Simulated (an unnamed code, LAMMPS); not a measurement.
# A ladder of settings on Li+ TFSI- in ethylene carbonate at 330 K (106 atoms), part 2 of 2

One fixed geometry of Li+ TFSI- in ethylene carbonate at 330 K (106 atoms) is solved on a ladder of settings. A setting counts as converged where the r.m.s. difference of forces stays under 1 % of the r.m.s. force.

unnamed code; Kohn-Sham DFT, PBE+D4, PAW (set soft_2), plane waves.

The cell: 1 N, 2 S, 31 O, 29 C, 6 F, 36 H and 1 Li. The network of contacts between molecules at the start is that of the classical potential that made the cell. The density was typed from a rule of thumb and may lie off the real one at this temperature. Sampling is at Γ alone, for a cell whose shortest periodic width is 11 Å.

So far. Step 5 (Own harder PAW set (1050 eV)): Forces differ from the reference by 15 meV/Å r.m.s., 1.3 % of their size; the pressure by +0.048 GPa and the gap by +0.0051 eV. It took 70 s and 13 cycles; the reference's time can't be set against it, since the two runs asked for unlike analyses. Step 6 (Functional r2SCAN+D4 (500 eV)): Forces differ from the reference by 237 meV/Å r.m.s., 21 % of their size; the pressure by -2.3 GPa and the gap by +0.59 eV.

## 10. The reference in detail

The comparisons rest on this run, so its electronic structure is set out here.

Length of the force by element:

```csv
element,coordination,atoms,mean length of the force (eV/Å),spread,least,most
C,all,29,2.42,1.01,0.832,4.24
F,all,6,1.36,0.761,0.720,2.74
H,all,36,0.975,0.441,0.224,2.13
Li,all,1,0.195,0,0.195,0.195
N,all,1,1.07,0,1.07,1.07
O,all,31,1.76,0.957,0.337,4.36
S,all,2,2.55,1.98,0.565,4.53
```

Löwdin charges by element (they lack the spilled electrons, 0.053 e an atom on average):

```csv
element,coordination,atoms,mean charge (e),spread,least,most
C,all,29,0.223,0.373,-0.0967,0.726
F,all,6,-0.215,0.0205,-0.243,-0.191
H,all,36,0.212,0.0152,0.183,0.247
Li,all,1,0.760,0,0.760,0.760
N,all,1,-0.860,0,-0.860,-0.860
O,all,31,-0.369,0.16,-0.753,-0.228
S,all,2,2.20,0.0157,2.19,2.22
```

Density of states as counts of states in windows of 1 eV (from the Fermi level), total and the larger projections:

```csv
from (eV),to (eV),total,C p,H s,F p,C s
-18,-16,0.0,0.0,0.0,0.0,0.0
-16,-15,19.6,1.7,2.8,0.2,9.0
-15,-14,2.4,0.2,0.1,0.6,0.6
-14,-13,5.0,0.8,0.4,0.6,0.9
-13,-12,15.1,3.5,1.8,0.2,3.4
-12,-11,18.3,5.0,0.2,1.4,1.4
-11,-10,12.0,2.7,0.1,5.3,0.4
-10,-9,28.7,11.8,3.3,0.3,0.5
-9,-8,27.3,7.9,4.1,0.5,1.5
-8,-7,29.0,5.2,1.9,8.4,0.4
-7,-6,49.8,15.0,5.1,7.6,0.2
-6,-5,29.8,4.9,1.3,5.3,0.2
-5,-4,23.9,6.3,1.7,0.7,0.4
-4,-3,47.1,3.9,3.8,0.6,0.2
-3,-2,13.9,1.2,1.0,0.1,0.0
-2,2,0.0,0.0,0.0,0.0,0.0
2,3,10.4,4.6,0.6,0.0,0.4
3,4,22.2,7.6,2.0,0.5,1.0
4,5,21.7,5.4,3.6,0.6,1.7
```

Between -26 and -18 eV lie 64 more states.

Not all projections were asked for or kept, so they needn't add up to the total.

The levels nearest the highest filled one (over half full), pooled over k-points and spins:

```csv
level less the highest filled one (eV),occupation
-0.344,2
-0.331,2
-0.315,2
-0.285,2
-0.245,2
0,2
5.09,0
5.21,0
5.32,0
5.42,0
5.54,0
5.62,0
```

Electrostatic potential energy in the ac plane at fractional y = 0.559, with atoms of S and O and F and C and H within 0.2 Å of it. With pseudopotentials it is smooth inside the atoms' cores, unlike the true potential.

Ten even steps from '0' (-42 eV) to '9' (7 eV), each cell a mean:
```
999999999975577558999999999999
887899999987788889999999999999
453799999999999999999999999974
037899999999999999999999999840
048999999999999999999999999850
678899999999999999999999999986
756899999999999878877789999998
755899999977999988762279999998
821799999611499999887799999999
977999999611599999999999999999
999999999977899999999999999999
999999999999999999999999999999
999999999999999999999999999999
999999999999999999999998777899
999999999999999999998776212689
999999999999999999983012010379
999999999999999999981002000479
999999999999889999997567534678
899999999998427999999999863247
369999999998636899999999850004
469999999998512665689998421135
899999999966534510169994002788
999999999610477610169996115999
999999999710478754689999889999
```
Columns run along a (10.8 Å; values clipped at the 3rd and 97th percentile), rows up along c (10.8 Å). Atoms in or near the plane, at fractional coordinates: S at (0.84, 0.33), O at (0.71, 0.32), F at (0.82, 0.09), C at (0.58, 0.07), H at (0.43, 0.21), C at (0.99, 0.83), H at (0.06, 0.64), H at (0.70, 0.68).

Valence density in the ac plane at fractional y = 0.559, with atoms of S and O and F and C and H within 0.2 Å of it. It is the smooth field of the valence electrons, not physical close to the nuclei.

Ten steps, logarithmic in the rise over the least value, from '_' (0.00 × 1e0 e/Å³) to '@' (8.85 × 1e0 e/Å³), each cell a mean:
```
......__________..--++++++====****==::..__________..________
------::..________..::--------====--..________________..::::
++**++--..__________..........::::..________________..::==++
****++--..__________________________________________..--++**
**++==::____________________________________________..--++**
++++==::..____________________..::::::::::....______..::--++
==++==--..________..::::......::--======++==::..______..::--
==**++==..______..--++++==::..::--====++****--..________..::
--****--..____..--++%%%%**--......::--======::..__________..
::----::______..--++%%%%**--..____....::::....______________
________________::--++++==::________________________________
__________________..::::..__________________________________
________......__________________________________........____
______........__________________________....::::------::....
________......______________________..::==++++====++++==::..
____________________________________..==##%%##**++--====--..
____________________________________::==%%@@%%**++==++==--..
....__________________..::--::______..--++****====++++++--::
==--::______________..--++++==::..____..::::::::--==****++==
##++--..____________..--++**++--::::::........::--++********
**++--..__________..::--++****++++++==--::..::++####**++++**
==--..__________::--++++++++++********==::..--##@@@@##==----
....__________..--++%%%%**====++******==::..--**%%@@**--....
________________::++##%%**====++++++==--..__..::====--..____
```
Columns run along a (10.8 Å), rows up along c (10.8 Å). Atoms in or near the plane, at fractional coordinates: S at (0.84, 0.33), O at (0.71, 0.32), F at (0.82, 0.09), C at (0.58, 0.07), H at (0.43, 0.21), C at (0.99, 0.83), H at (0.06, 0.64), H at (0.70, 0.68).

Mean Löwdin charges: C +0.22, F -0.22, H +0.21, Li +0.76, N -0.86, O -0.37 e (they miss 1.4 % of the electrons, so they add up to more than the cell's charge).

## 11. Local order

Bonds and neighbours are counted at the geometry of the runs.

Density 1.44 g/cm³, 11.79 Å³ an atom.

Pair distribution functions g(r), in bins of 0.2 Å:

```csv
r (Å),total,H-H,H-O,H-C,H-F,H-S,H-Li
1.00,1.61,0.00,0.00,8.70,0.00,0.00,0.00
1.20,1.58,0.00,0.00,5.60,0.00,0.00,0.00
1.40,2.33,0.00,0.00,0.00,0.00,0.00,0.00
1.60,0.26,0.29,0.00,0.00,0.00,0.00,0.00
1.80,0.59,4.01,0.00,0.00,0.00,0.00,0.00
2.00,0.87,0.00,3.44,0.78,0.00,0.00,0.00
2.20,1.77,0.62,0.48,2.96,0.93,0.00,0.00
2.40,0.61,2.17,0.55,0.00,0.39,0.00,0.00
2.60,0.61,0.67,0.99,0.41,0.00,0.00,0.00
2.80,0.70,1.08,1.36,0.80,0.88,0.00,0.00
3.00,0.80,1.28,1.33,0.67,0.76,2.29,0.00
3.20,0.95,0.75,1.44,0.95,1.09,1.30,1.42
3.40,0.96,0.74,0.53,1.07,1.39,0.00,0.00
3.60,0.68,0.46,0.69,0.74,1.25,2.10,0.00
3.80,0.97,0.85,0.95,0.95,1.11,1.48,0.94
4.00,0.95,0.90,0.94,0.89,1.42,1.72,1.71
4.20,0.98,0.78,1.21,0.70,1.04,0.79,0.00
4.40,1.01,0.71,1.08,0.78,1.18,0.00,0.70
4.60,1.02,0.83,1.09,1.07,1.30,2.89,0.00
4.80,1.04,1.20,0.92,1.12,1.38,1.21,1.83
5.00,1.03,1.13,0.86,0.88,0.93,0.54,1.07
5.20,1.08,0.85,1.17,1.21,1.02,1.79,2.04
```

A closer look about N1, the only N atom: 11 atoms, nearest first, numbered in the order of the input, with positions taken from that point.

```csv
atom,x,y,z,distance (Å),Löwdin charge (e),Fx,Fy,Fz (eV/Å)
N1,0.00,0.00,0.00,0.00,-0.86,0.59,0.59,0.67
S9,-0.73,-1.29,-0.43,1.54,2.19,0.57,-4.03,-2.00
S2,-0.73,1.31,-0.52,1.59,2.22,-0.05,0.33,-0.45
O4,-0.21,2.43,0.18,2.45,-0.74,1.20,1.30,1.09
O11,-0.05,-2.54,-0.02,2.54,-0.75,-0.10,1.74,0.33
O10,-1.20,-1.37,-1.82,2.57,-0.75,-0.03,0.46,0.56
C12,-2.19,-1.24,0.59,2.59,0.64,-3.28,0.60,1.76
C5,-0.06,1.41,-2.21,2.62,0.63,1.25,0.63,-2.28
O3,-2.16,1.34,-0.70,2.63,-0.72,-0.50,-0.22,-0.10
F6,1.07,0.66,-2.40,2.71,-0.21,-0.67,0.68,0.34
F14,-2.04,-0.59,1.75,2.75,-0.21,0.91,1.82,0.22
```

## 12. Summary of results

```json
{"free energy per atom": "-308.1494 eV/atom", "pressure": "3.292 GPa", "r.m.s. force component": "1.123 eV/Å", "gap (highest filled to lowest empty level)": "5.086 eV", "wall time of the 4 DFT runs": "2.5 min"}
```

**Reading.** No finished run tests a higher cutoff or a denser k-mesh on its own, so convergence there is open. Of the numerical variants, cutoff 350 eV (2.5 %) lies over 1 %. Among the changes of functional, dispersion, potentials or spin set against this reference, functional r2SCAN+D4 (500 eV) moves the forces most, by 237 meV/Å r.m.s. (21 %).

The highest filled and lowest empty levels differ by 5.09 eV (at Γ alone); a semilocal functional tends to put such gaps too low. In a disordered cell it changes from sample to sample and from frame to frame.

**Limits.** The force components of 1.1 eV/Å r.m.s. come partly from thermal motion and partly from the difference between the classical potential and DFT, above all in bond lengths inside molecules. The pressure of 3.3 GPa is that of one thermal frame, in which the classical model's bond lengths enter as well as the volume, without the kinetic term and with the strain of bonds inside molecules.

Wall times in the study that this comes from, which may hold more runs than are used here (LiH36C29S2NO31F6, 106 atoms), on shared hosts:

| program | run | level | k-mesh | cutoff | hardware | wall time |
| --- | --- | --- | --- | --- | --- | --- |
| unnamed code | SCF and DOS | PBE+D4 | 1×1×1 | 420 eV | 4 threads of Arm Neoverse V1 | 21 s |
| unnamed code | SCF and DOS | PBE+D4 | 1×1×1 | 350 eV | 4 threads of Arm Neoverse V1 | 16 s |
| unnamed code | SCF and DOS | PBE+D4 | 1×1×1 | 1050 eV | 4 threads of Arm Neoverse V1 | 70 s |
| unnamed code | SCF and DOS | r2SCAN+D4 | 1×1×1 | 500 eV | 4 threads of Arm Neoverse V1 | 45 s |

[Logs are printed without paths, hosts, clocks, repeated set-up lines and the standing remarks that a program may print on its own settings, such as how far it seeks lower states.]

[Hosts, paths, dates, database ids (printed as entryN), source tags and the programs' standing remarks are cut or masked in the printed files.]
